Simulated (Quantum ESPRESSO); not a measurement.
# Effective band structure of ZnCd7S8 (Cd on 88 % of the Zn sites, one arrangement), part 3 of 5

Aim: the bands of ZnCd7S8 (Cd on 88 % of the Zn sites, one arrangement) unfolded onto the small cell's zone, to see what the second element does to them. Spin–orbit coupling is left out of the bands unless a step names it.

Quantum ESPRESSO 7.5; DFT, LDA, plane waves, ultrasoft GBRV pseudopotentials, scalar-relativistic.

So far, gap on the k-mesh (eV): step 2 (relaxation) 0.901.

The structure was built from a prototype and need not be the compound's stable phase.

## Step 4: Projected DOS and spectra

projwfc.x splits the states by atom and shell, which the spectra need, since each shell has its own cross section.

projwfc.in

```
&projwfc
  prefix = 'pes'
  outdir = './tmp'
  filpdos = 'pes'
  ngauss = 0
  degauss = 0.00735
  DeltaE = 0.05
  Emin = -24.02
  Emax = 17.98
/
```

On the command line:

```console
$ OMP_NUM_THREADS=1 mpirun -n 8 projwfc.x -in projwfc.in > projwfc.out
```

The program printed:

```text
[banner, memory and clock lines left out]
Program PROJWFC v.7.5 starts

          URL

     ./tmp/pes.save/

     IMPORTANT: XC functional enforced from input :
     Exchange-correlation= PZ
                           (   1   1   0   0   0   0   0)
     Any further DFT definition will be discarded
     Please, verify this is what you really want

     Check: negative core charge=   -0.000001

     negative rho (up, down):  1.580E-01 0.000E+00

     Gaussian broadening (read from input): ngauss,degauss=   0    0.007350

     Calling projwave ....
     one sub-group per band group will be used

     linear algebra parallelized on   4 procs

  Problem Sizes
  natomwfc =          108
  nx       =           54
  nbnd     =           96
  nkstot   =            8
  npwx     =         1393
  nkb      =          288

     Atomic states used for projection
     (read from pseudopotential files):

     state #   1: atom   1 (Cd ), wfc  1 (l=2 m= 1)
     state #   2: atom   1 (Cd ), wfc  1 (l=2 m= 2)
     state #   3: atom   1 (Cd ), wfc  1 (l=2 m= 3)
     state #   4: atom   1 (Cd ), wfc  1 (l=2 m= 4)
     state #   5: atom   1 (Cd ), wfc  1 (l=2 m= 5)
     state #   6: atom   1 (Cd ), wfc  2 (l=0 m= 1)
     state #   7: atom   1 (Cd ), wfc  3 (l=1 m= 1)
     state #   8: atom   1 (Cd ), wfc  3 (l=1 m= 2)
     state #   9: atom   1 (Cd ), wfc  3 (l=1 m= 3)
     state #  10: atom   2 (Cd ), wfc  1 (l=2 m= 1)
     state #  11: atom   2 (Cd ), wfc  1 (l=2 m= 2)
     state #  12: atom   2 (Cd ), wfc  1 (l=2 m= 3)
     state #  13: atom   2 (Cd ), wfc  1 (l=2 m= 4)
     state #  14: atom   2 (Cd ), wfc  1 (l=2 m= 5)
     state #  15: atom   2 (Cd ), wfc  2 (l=0 m= 1)
     state #  16: atom   2 (Cd ), wfc  3 (l=1 m= 1)
[...]
state #  19: atom   3 (Zn ), wfc  1 (l=0 m= 1)
     state #  20: atom   3 (Zn ), wfc  2 (l=1 m= 1)
     state #  21: atom   3 (Zn ), wfc  2 (l=1 m= 2)
     state #  22: atom   3 (Zn ), wfc  2 (l=1 m= 3)
     state #  23: atom   3 (Zn ), wfc  3 (l=2 m= 1)
     state #  24: atom   3 (Zn ), wfc  3 (l=2 m= 2)
     state #  25: atom   3 (Zn ), wfc  3 (l=2 m= 3)
     state #  26: atom   3 (Zn ), wfc  3 (l=2 m= 4)
     state #  27: atom   3 (Zn ), wfc  3 (l=2 m= 5)
     state #  28: atom   3 (Zn ), wfc  4 (l=0 m= 1)
     state #  29: atom   3 (Zn ), wfc  5 (l=1 m= 1)
     state #  30: atom   3 (Zn ), wfc  5 (l=1 m= 2)
     state #  31: atom   3 (Zn ), wfc  5 (l=1 m= 3)
[...]
state #  69: atom   8 (Cd ), wfc  1 (l=2 m= 2)
     state #  70: atom   8 (Cd ), wfc  1 (l=2 m= 3)
     state #  71: atom   8 (Cd ), wfc  1 (l=2 m= 4)
     state #  72: atom   8 (Cd ), wfc  1 (l=2 m= 5)
     state #  73: atom   8 (Cd ), wfc  2 (l=0 m= 1)
     state #  74: atom   8 (Cd ), wfc  3 (l=1 m= 1)
     state #  75: atom   8 (Cd ), wfc  3 (l=1 m= 2)
     state #  76: atom   8 (Cd ), wfc  3 (l=1 m= 3)
     state #  77: atom   9 (S  ), wfc  1 (l=0 m= 1)
     state #  78: atom   9 (S  ), wfc  2 (l=1 m= 1)
     state #  79: atom   9 (S  ), wfc  2 (l=1 m= 2)
     state #  80: atom   9 (S  ), wfc  2 (l=1 m= 3)
     state #  81: atom  10 (S  ), wfc  1 (l=0 m= 1)
     state #  82: atom  10 (S  ), wfc  2 (l=1 m= 1)
     state #  83: atom  10 (S  ), wfc  2 (l=1 m= 2)
     state #  84: atom  10 (S  ), wfc  2 (l=1 m= 3)
     state #  85: atom  11 (S  ), wfc  1 (l=0 m= 1)
     state #  86: atom  11 (S  ), wfc  2 (l=1 m= 1)
     state #  87: atom  11 (S  ), wfc  2 (l=1 m= 2)
     state #  88: atom  11 (S  ), wfc  2 (l=1 m= 3)
     state #  89: atom  12 (S  ), wfc  1 (l=0 m= 1)
     state #  90: atom  12 (S  ), wfc  2 (l=1 m= 1)
     state #  91: atom  12 (S  ), wfc  2 (l=1 m= 2)
     state #  92: atom  12 (S  ), wfc  2 (l=1 m= 3)
[...]
state # 101: atom  15 (S  ), wfc  1 (l=0 m= 1)
     state # 102: atom  15 (S  ), wfc  2 (l=1 m= 1)
     state # 103: atom  15 (S  ), wfc  2 (l=1 m= 2)
     state # 104: atom  15 (S  ), wfc  2 (l=1 m= 3)
     state # 105: atom  16 (S  ), wfc  1 (l=0 m= 1)
     state # 106: atom  16 (S  ), wfc  2 (l=1 m= 1)
     state # 107: atom  16 (S  ), wfc  2 (l=1 m= 2)
     state # 108: atom  16 (S  ), wfc  2 (l=1 m= 3)

 k =   0.0000000000  0.0000000000  0.0000000000
==== e(   1) =  -118.63624 eV ====
     psi = 0.995*[#  19]
    |psi|^2 = 1.000
==== e(   2) =   -73.26996 eV ====
     psi = 0.333*[#  20]+0.333*[#  21]+0.333*[#  22]
    |psi|^2 = 1.000
==== e(   3) =   -73.26996 eV ====
     psi = 0.333*[#  20]+0.333*[#  21]+0.333*[#  22]
    |psi|^2 = 1.000
==== e(   4) =   -73.26996 eV ====
     psi = 0.333*[#  20]+0.333*[#  21]+0.333*[#  22]
    |psi|^2 = 1.000
==== e(   5) =    -6.99838 eV ====
     psi = 0.104*[#  77]+0.104*[#  85]+0.104*[#  89]+0.104*[# 101]+0.075*[#  81]
          +0.075*[#  93]+0.075*[#  97]+0.075*[# 105]+0.059*[#  28]+0.032*[#   6]
          +0.032*[#  15]+0.032*[#  37]+0.032*[#  46]+0.032*[#  64]+0.032*[#  73]
          +0.030*[#  55]
    |psi|^2 = 0.999
==== e(   6) =    -6.52885 eV ====
     psi = 0.104*[#  81]+0.104*[#  93]+0.104*[#  97]+0.104*[# 105]+0.076*[#  77]
          +0.076*[#  85]+0.076*[#  89]+0.076*[# 101]+0.039*[#  55]+0.037*[#  28]
          +0.019*[#   9]+0.019*[#  17]+0.019*[#  38]+0.019*[#  47]+0.019*[#  66]
          +0.019*[#  76]+0.014*[#   2]+0.014*[#  12]+0.014*[#  36]+0.014*[#  45]
          +0.014*[#  61]+0.014*[#  69]
    |psi|^2 = 0.999
==== e(   7) =    -6.46426 eV ====
     psi = 0.115*[#  81]+0.115*[#  93]+0.115*[#  97]+0.115*[# 105]+0.065*[#  77]
          +0.065*[#  85]+0.065*[#  89]+0.065*[# 101]+0.010*[#   6]+0.010*[#  15]
          +0.010*[#  37]+0.010*[#  46]+0.010*[#  64]+0.010*[#  73]+0.009*[#  56]
          +0.009*[#  57]+0.009*[#  58]+0.008*[#  29]+0.008*[#  30]+0.008*[#  31]
          +0.007*[#   7]+0.007*[#   8]+0.007*[#  16]+0.007*[#  18]+0.007*[#  39]
          +0.007*[#  40]+0.007*[#  48]+0.007*[#  49]+0.007*[#  65]+0.007*[#  67]
          +0.007*[#  74]+0.007*[#  75]+0.006*[#  51]+0.006*[#  52]+0.006*[#  54]
          +0.005*[#   3]+0.005*[#   5]+0.005*[#  11]+0.005*[#  14]+0.005*[#  33]
          +0.005*[#  34]+0.005*[#  42]+0.005*[#  43]+0.005*[#  60]+0.005*[#  63]
          +0.005*[#  70]+0.005*[#  72]+0.002*[#  24]+0.002*[#  25]+0.002*[#  27]

    |psi|^2 = 0.999
==== e(   8) =    -6.46426 eV ====
     psi = 0.115*[#  81]+0.115*[#  93]+0.115*[#  97]+0.115*[# 105]+0.065*[#  77]
          +0.065*[#  85]+0.065*[#  89]+0.065*[# 101]+0.010*[#   6]+0.010*[#  15]
          +0.010*[#  37]+0.010*[#  46]+0.010*[#  64]+0.010*[#  73]+0.009*[#  56]
[...]
|psi|^2 = 0.999
==== e(   9) =    -6.46426 eV ====
     psi = 0.115*[#  81]+0.115*[#  93]+0.115*[#  97]+0.115*[# 105]+0.065*[#  77]
[...]
|psi|^2 = 0.999
==== e(  10) =    -6.31375 eV ====
[...]
+0.001*[# 103]+0.001*[# 104]
[...]
+0.003*[# 104]
[...]
+0.002*[# 106]+0.002*[# 107]+0.002*[# 108]
[...]
+0.002*[# 106]+0.002*[# 107]+0.002*[# 108]
[...]
+0.002*[# 106]+0.002*[# 107]+0.002*[# 108]
[...]
+0.001*[# 107]+0.001*[# 108]
[...]
+0.001*[# 107]+0.001*[# 108]
[...]
+0.002*[#  60]+0.002*[#  63]+0.002*[#  70]+0.002*[#  72]
[...]
+0.002*[#  60]+0.002*[#  63]+0.002*[#  70]+0.002*[#  72]
[...]
+0.002*[#  60]+0.002*[#  63]+0.002*[#  70]+0.002*[#  72]
[...]
+0.016*[#  70]+0.016*[#  72]
[...]
+0.016*[#  70]+0.016*[#  72]
[...]
+0.016*[#  70]+0.016*[#  72]
[...]
+0.001*[# 102]+0.001*[# 103]+0.001*[# 104]
[...]
+0.001*[# 102]+0.001*[# 103]+0.001*[# 104]
[...]
+0.001*[# 102]+0.001*[# 103]+0.001*[# 104]
[...]
+0.004*[#  66]+0.004*[#  76]+0.001*[#  32]+0.001*[#  41]
[...]
+0.002*[#  76]
[...]
+0.002*[#  76]
[...]
+0.002*[#  76]
[...]
+0.001*[#  67]+0.001*[#  74]+0.001*[#  75]
[...]
+0.001*[#  67]+0.001*[#  74]+0.001*[#  75]
[...]
+0.001*[#  67]+0.001*[#  74]+0.001*[#  75]
[...]
+0.008*[#  67]+0.008*[#  74]+0.008*[#  75]
[...]
+0.008*[#  67]+0.008*[#  74]+0.008*[#  75]
[...]
+0.008*[#  67]+0.008*[#  74]+0.008*[#  75]
[...]
+0.003*[#  10]+0.003*[#  59]+0.003*[#  68]
[...]
+0.001*[#  41]
[...]
+0.001*[#  41]
[...]
+0.002*[#  51]+0.002*[#  52]+0.002*[#  54]
[...]
+0.002*[#  51]+0.002*[#  52]+0.002*[#  54]
[...]
+0.002*[#  51]+0.002*[#  52]+0.002*[#  54]
[...]
+0.001*[#   1]+0.001*[#  10]+0.001*[#  59]+0.001*[#  68]
[...]
+0.001*[#   1]+0.001*[#  10]+0.001*[#  59]+0.001*[#  68]
[...]
+0.001*[#   1]+0.001*[#  10]+0.001*[#  59]+0.001*[#  68]
[...]
+0.001*[#  66]+0.001*[#  76]
[...]
+0.001*[#  66]+0.001*[#  76]
[...]
+0.001*[#  66]+0.001*[#  76]
[...]
+0.001*[#  46]+0.001*[#  64]+0.001*[#  73]
[...]
+0.001*[#  13]+0.001*[#  62]+0.001*[#  71]
[...]
+0.003*[# 102]+0.003*[# 103]+0.003*[# 104]
[...]
+0.003*[# 102]+0.003*[# 103]+0.003*[# 104]
[...]
+0.003*[# 102]+0.003*[# 103]+0.003*[# 104]
[...]
k =   0.1767766953  0.1767766953 -0.1767766953
[...]
psi = 0.995*[#  19]
[...]
psi = 0.333*[#  20]+0.333*[#  21]+0.333*[#  22]
[...]
psi = 0.333*[#  20]+0.333*[#  21]+0.333*[#  22]
[...]
psi = 0.333*[#  20]+0.333*[#  21]+0.333*[#  22]
[...]
+0.001*[#  27]
[...]
+0.001*[#  27]
[...]
+0.003*[#  25]+0.003*[#  27]
[...]
+0.001*[#  64]+0.001*[#  73]
[...]
+0.001*[#  64]+0.001*[#  73]
[...]
+0.001*[# 104]
[...]
+0.001*[# 104]
[...]
+0.002*[# 103]+0.002*[# 104]+0.001*[#  28]
[...]
+0.002*[#  92]+0.002*[# 102]+0.002*[# 103]+0.002*[# 104]
[...]
+0.002*[#  92]+0.002*[# 102]+0.002*[# 103]+0.002*[# 104]
[...]
+0.002*[# 104]
[...]
+0.002*[# 104]
[...]
+0.001*[#  25]+0.001*[#  27]
[...]
+0.001*[#  25]+0.001*[#  27]
[...]
+0.002*[# 108]+0.002*[#  24]+0.002*[#  25]+0.002*[#  27]
[...]
+0.001*[# 108]
[...]
+0.001*[# 108]
[...]
+0.002*[#   4]+0.002*[#  13]+0.002*[#  62]+0.002*[#  71]
[...]
+0.001*[#  86]+0.001*[#  87]+0.001*[#  88]+0.001*[#  90
[... cut ...]
[# 102]+0.018*[# 103]+0.018*[# 104]
[...]
+0.002*[#  37]+0.002*[#  46]+0.002*[#  64]+0.002*[#  73]
[...]
+0.002*[#  73]+0.001*[#  51]+0.001*[#  52]+0.001*[#  54]
[...]
k =  -0.7071067812  0.3535533906  0.0000000000
[...]
psi = 0.994*[#  19]
[...]
psi = 0.333*[#  20]+0.333*[#  21]+0.333*[#  22]
[...]
psi = 0.333*[#  20]+0.333*[#  21]+0.333*[#  22]
[...]
psi = 0.333*[#  20]+0.333*[#  21]+0.333*[#  22]
[...]
+0.001*[#  36]+0.001*[#  45]+0.001*[#  61]+0.001*[#  69]
[...]
+0.002*[#  47]+0.002*[#  66]+0.002*[#  76]
[...]
+0.001*[#  74]+0.001*[#  75]
[...]
+0.001*[#  70]+0.001*[#  72]
[...]
+0.002*[#  64]+0.002*[#  73]
    |psi|^2 = 0.999
==== e(  10) =    -6.37060 eV ====
     psi = 0.134*[#  81]+0.134*[#  93]+0.134*[#  97]+0.134*[# 105]+0.043*[#  77]
[...]
+0.001*[#  25]+0.001*[#  27]
    |psi|^2 = 0.999
==== e(  11) =    -6.34734 eV ====
     psi = 0.159*[#  77]+0.159*[#  85]+0.159*[#  89]+0.159*[# 101]+0.020*[#  29]
[...]
+0.001*[#  64]+0.001*[#  73]
    |psi|^2 = 0.999
==== e(  12) =    -6.34569 eV ====
     psi = 0.158*[#  77]+0.158*[#  85]+0.158*[#  89]+0.158*[# 101]+0.021*[#  81]
[...]
+0.001*[#  52]+0.001*[#  54]
    |psi|^2 = 0.999
==== e(  13) =    -2.14886 eV ====
     psi = 0.060*[#   3]+0.060*[#   5]+0.060*[#  11]+0.060*[#  14]+0.060*[#  33]
[...]
|psi|^2 = 0.999
==== e(  14) =    -2.14195 eV ====
     psi = 0.083*[#  51]+0.083*[#  52]+0.083*[#  54]+0.068*[#   2]+0.068*[#  12]
[...]
+0.001*[# 103]+0.001*[# 104]
    |psi|^2 = 0.998
==== e(  15) =    -2.13022 eV ====
     psi = 0.060*[#   2]+0.060*[#  12]+0.060*[#  36]+0.060*[#  45]+0.060*[#  61]
[...]
+0.002*[# 103]+0.002*[# 104]
    |psi|^2 = 0.999
==== e(  16) =    -2.12424 eV ====
     psi = 0.053*[#   2]+0.053*[#  12]+0.053*[#  36]+0.053*[#  45]+0.053*[#  61]
[...]
+0.047*[#  63]+0.047*[#  70]+0.047*[#  72]+0.015*[#  50]+0.015*[#  53]
          +0.005*[#  82]+0.005*[#  83]+0.005*[#  84]+0.005*[#  94]+0.005*[#  95]
          +0.005*[#  96]+0.005*[#  98]+0.005*[#  99]+0.005*[# 100]+0.005*[# 106]
          +0.005*[# 107]+0.005*[# 108]+0.004*[#  55]
    |psi|^2 = 0.998
==== e(  17) =    -2.11190 eV ====
     psi = 0.048*[#   2]+0.048*[#  12]+0.048*[#  36]+0.048*[#  45]+0.048*[#  61]
          +0.048*[#  69]+0.040*[#  51]+0.040*[#  52]+0.040*[#  54]+0.037*[#   3]
          +0.037*[#   5]+0.037*[#  11]+0.037*[#  14]+0.037*[#  33]+0.037*[#  34]
          +0.037*[#  42]+0.037*[#  43]+0.037*[#  60]+0.037*[#  63]+0.037*[#  70]
          +0.037*[#  72]+0.016*[#  50]+0.016*[#  53]+0.004*[#  32]+0.004*[#  41]
          +0.004*[#   4]+0.004*[#  13]+0.004*[#  62]+0.004*[#  71]+0.004*[#  82]
          +0.004*[#  83]+0.004*[#  84]+0.004*[#  94]+0.004*[#  95]
```

Run time: 2.1 s. Hardware: 8 MPI ranks of Arm Neoverse V1, shared host.

This step gave:

- zero of energy: valence-band maximum
- gap from the DOS mesh: 0.901 eV
- share of occupied states in no projected shell: 0.002 of the occupied states in the window

The DOS has structure finer than the step of the table below, so its rows give means over 0.5 eV, whole bins alone (the curve runs from -14.2 to 6.26 eV). Peaks (eV: height): total -11.94: 43.5, -7.54: 116, -7.24: 114, -6.04: 47.1; Cd 4d -7.54: 107, -7.24: 112; S 3p -4.04: 9.59, -1.84: 13.7, -1.34: 14.6, -1.04: 13.4; S 3s -11.94: 30.8; Zn 3d -6.04: 42.8.

DOS against E, zero at the valence-band maximum; means over each step; 7 of 9 lines; values in states/eV/cell:

| E (eV) | total | Cd 4d | S 3p | S 3s | Zn 3d | Cd 5p | Cd 5s |
| --- | --- | --- | --- | --- | --- | --- | --- |
| -13.0 | 0 | 0 | 0 | 5.8e-5 | 0 | 0 | 1.8e-5 |
| -12.5 | 3.02 | 0.0714 | 0.00691 | 2.09 | 0.00200 | 0.297 | 0.362 |
| -12.0 | 27.1 | 1.97 | 0.0451 | 19.2 | 0.135 | 3.75 | 1.06 |
| -11.5 | 1.85 | 0.157 | 0.00147 | 1.32 | 0.0155 | 0.259 | 0.0216 |
| -11.0 | 0 | 0 | 0 | 0 | 0 | 0 | 0 |
| -10.5 | 0 | 0 | 0 | 0 | 0 | 0 | 0 |
| -10.0 | 0 | 0 | 0 | 0 | 0 | 0 | 0 |
| -9.5 | 0 | 0 | 0 | 0 | 0 | 0 | 0 |
| -9.0 | 0 | 0 | 0 | 0 | 0 | 0 | 0 |
| -8.5 | 0 | 0 | 0 | 0 | 0 | 0 | 0 |
| -8.0 | 3.73 | 3.44 | 0.268 | 0.00114 | 0.00242 | 0.00637 | 0.00816 |
| -7.5 | 92.3 | 87.1 | 4.05 | 0.104 | 0.165 | 0.296 | 0.238 |
| -7.0 | 40.9 | 38.1 | 0.594 | 0.714 | 0.595 | 0.420 | 0.209 |
| -6.5 | 3.59 | 2.75 | 0.0781 | 0.190 | 0.422 | 0.101 | 0.0385 |
| -6.0 | 19.6 | 0.794 | 0.559 | 0.168 | 17.7 | 0.146 | 0.110 |
| -5.5 | 0.0168 | 6.4e-4 | 3.5e-4 | 1.3e-4 | 0.0155 | 9.3e-5 | 5.3e-5 |
| -5.0 | 0.133 | 0.00267 | 0.0747 | 0.00115 | 3.8e-4 | 0.0176 | 0.0108 |
| -4.5 | 6.10 | 0.182 | 3.46 | 0.0695 | 0.0300 | 0.518 | 1.05 |
| -4.0 | 13.5 | 0.540 | 7.74 | 0.233 | 0.142 | 0.763 | 3.76 |
| -3.5 | 4.77 | 0.339 | 2.62 | 0.231 | 0.0775 | 0.282 | 1.10 |
| -3.0 | 3.84 | 0.297 | 2.14 | 0.243 | 0.0602 | 0.282 | 0.670 |
| -2.5 | 9.77 | 0.458 | 6.26 | 0.162 | 0.0930 | 1.97 | 0.433 |
| -2.0 | 16.6 | 0.774 | 11.5 | 0.228 | 0.135 | 2.84 | 0.611 |
| -1.5 | 15.3 | 0.718 | 11.5 | 0.0780 | 0.134 | 2.39 | 0.245 |
| -1.0 | 15.2 | 0.863 | 11.9 | 0.119 | 0.103 | 1.83 | 0.263 |
| -0.5 | 8.75 | 0.567 | 7.25 | 0.0172 | 0.0506 | 0.774 | 0.0413 |
| 0.0 | 1.92 | 0.139 | 1.68 | 0.00100 | 0.0130 | 0.0835 | 1.9e-4 |
| 0.5 | 0.00315 | 0 | 4.7e-4 | 7.2e-4 | 0 | 2.5e-5 | 0.00158 |
| 1.0 | 0.0598 | 0 | 1.1e-4 | 0.0164 | 0 | 2.7e-4 | 0.0361 |
| 1.5 | 0.155 | 8.7e-4 | 0.0320 | 0.0303 | 1.6e-4 | 0.0134 | 0.0627 |
| 2.0 | 0.696 | 0.00450 | 0.166 | 0.130 | 8.6e-4 | 0.0643 | 0.262 |
| 2.5 | 1.69 | 0.00394 | 0.278 | 0.301 | 7.3e-4 | 0.264 | 0.628 |
| 3.0 | 3.72 | 0.0107 | 0.685 | 0.596 | 0.00174 | 0.661 | 1.28 |
| 3.5 | 8.32 | 0.0372 | 1.28 | 1.23 | 0.00441 | 2.27 | 2.36 |
| 4.0 | 11.2 | 0.0595 | 2.05 | 1.23 | 0.00570 | 3.03 | 3.15 |
| 4.5 | 10.8 | 0.0673 | 2.30 | 0.553 | 0.00572 | 2.57 | 3.34 |
| 5.0 | 4.87 | 0.0314 | 1.13 | 0.117 | 0.00203 | 1.67 | 1.19 |
| 5.5 | 12.3 | 0.0791 | 2.73 | 0.194 | 0.00547 | 5.14 | 1.69 |
| 6.0 | 8.37 | 0.0450 | 1.50 | 0.123 | 0.00340 | 4.11 | 0.613 |

Sums over each group's atoms; a table of it gives point samples, which can step over narrow peaks. DOS of the group against E, zero at the valence-band maximum; 7 of 13 lines; values in states/eV:

| E (eV) | Cd1: Cd 4d | S10: S 3p | S9: S 3p | Zn3: Zn 3d | Cd6: Cd 4d | Cd1: Cd 5p | S10: S 3s |
| --- | --- | --- | --- | --- | --- | --- | --- |
| -13 | 0 | 0 | 0 | 0 | 0 | 0 | 0 |
| -12 | 2.07 | 0.0273 | 0.0358 | 0.150 | 0.451 | 3.96 | 14.3 |
| -11 | 0 | 0 | 0 | 0 | 0 | 0 | 0 |
| -10 | 0 | 0 | 0 | 0 | 0 | 0 | 0 |
| -9 | 0 | 0 | 0 | 0 | 0 | 0 | 0 |
| -8 | 0.0351 | 0.00289 | 8.5e-4 | 4.3e-5 | 0.00939 | 4.3e-5 | 0 |
| -7 | 19.6 | 0.197 | 0.433 | 0.776 | 3.11 | 0.345 | 0.338 |
| -6 | 1.34 | 0.0759 | 0.806 | 31.2 | 0.0575 | 0.232 | 0.0483 |
| -5 | 5.2e-4 | 0.00344 | 0.0226 | 0 | 0 | 0.00686 | 8.2e-5 |
| -4 | 0.527 | 5.34 | 3.78 | 0.156 | 0.0879 | 0.633 | 0.109 |
| -3 | 0.227 | 0.808 | 1.000 | 0.0502 | 0.0429 | 0.173 | 0.119 |
| -2 | 0.634 | 5.38 | 5.50 | 0.120 | 0.112 | 2.34 | 0.105 |
| -1 | 0.793 | 6.75 | 6.03 | 0.108 | 0.141 | 1.67 | 0.0883 |
| 0 | 0.0921 | 0.786 | 0.576 | 0.0111 | 0.0212 | 0.0485 | 2.6e-5 |
| 1 | 0 | 7.1e-6 | 1.3e-4 | 0 | 0 | 3.2e-4 | 0.00841 |
| 2 | 0.00309 | 0.0573 | 0.0744 | 7.0e-4 | 4.9e-4 | 0.0433 | 0.0370 |
| 3 | 0.00498 | 0.188 | 0.246 | 0.00121 | 5.5e-4 | 0.271 | 0.112 |
| 4 | 0.0555 | 0.917 | 1.09 | 0.00572 | 0.00995 | 2.59 | 0.601 |
| 5 | 0.00596 | 0.110 | 0.133 | 5.4e-4 | 0.00139 | 0.351 | 0.0196 |
| 6 | 0.0372 | 0.700 | 0.728 | 0.00358 | 0.00578 | 3.87 | 0.0672 |

This run's widths, added to any smearing of the DOS itself: Gaussian 0.2 eV, Lorentzian 0.1 eV. The intensity by binding energy, zero at the valence-band maximum; values in % of the maximum within 13 eV:

| binding energy (eV) | 21.2 eV | 60 eV | 600 eV | 1486.7 eV | 9251.7 eV |
| --- | --- | --- | --- | --- | --- |
| -1 | 0.167 | 0.0387 | 0.0504 | 0.0425 | 0.0544 |
| 0 | 2.87 | 0.401 | 0.570 | 0.438 | 0.444 |
| 1 | 18.2 | 2.31 | 3.45 | 2.68 | 3.58 |
| 2 | 17.1 | 2.14 | 3.31 | 2.64 | 4.54 |
| 3 | 3.94 | 0.749 | 1.12 | 1.01 | 2.75 |
| 4 | 12.0 | 1.71 | 2.84 | 2.56 | 10.0 |
| 5 | 0.730 | 0.363 | 0.492 | 0.394 | 0.573 |
| 6 | 12.2 | 11.9 | 25.0 | 12.1 | 5.72 |
| 7 | 38.0 | 38.8 | 39.3 | 39.0 | 40.0 |
| 8 | 7.01 | 6.82 | 6.85 | 6.82 | 6.83 |
| 9 | 0.535 | 0.520 | 0.539 | 0.529 | 0.567 |
| 10 | 0.206 | 0.204 | 0.223 | 0.223 | 0.306 |
| 11 | - | 0.152 | 0.211 | 0.233 | 0.594 |
| 12 | - | 4.62 | 9.41 | 11.8 | 44.2 |
| 13 | - | 0.0873 | 0.143 | 0.167 | 0.537 |
| 14 | - | 0.0412 | 0.0550 | 0.0591 | 0.141 |

[end of part 3 of 5]

[Logs are printed without paths, hosts, clocks, repeated set-up lines and the standing remarks that a program may print on its own settings, such as how far it seeks lower states.]

[Hosts, paths, dates, database ids (printed as entryN), source tags and the programs' standing remarks are cut or masked in the printed files.]

[Maps of the electrostatic potential energy from the unnamed code leave out the sawtooth potential of an applied field or a dipole correction, so their vacuum need not be flat; work functions include it.]
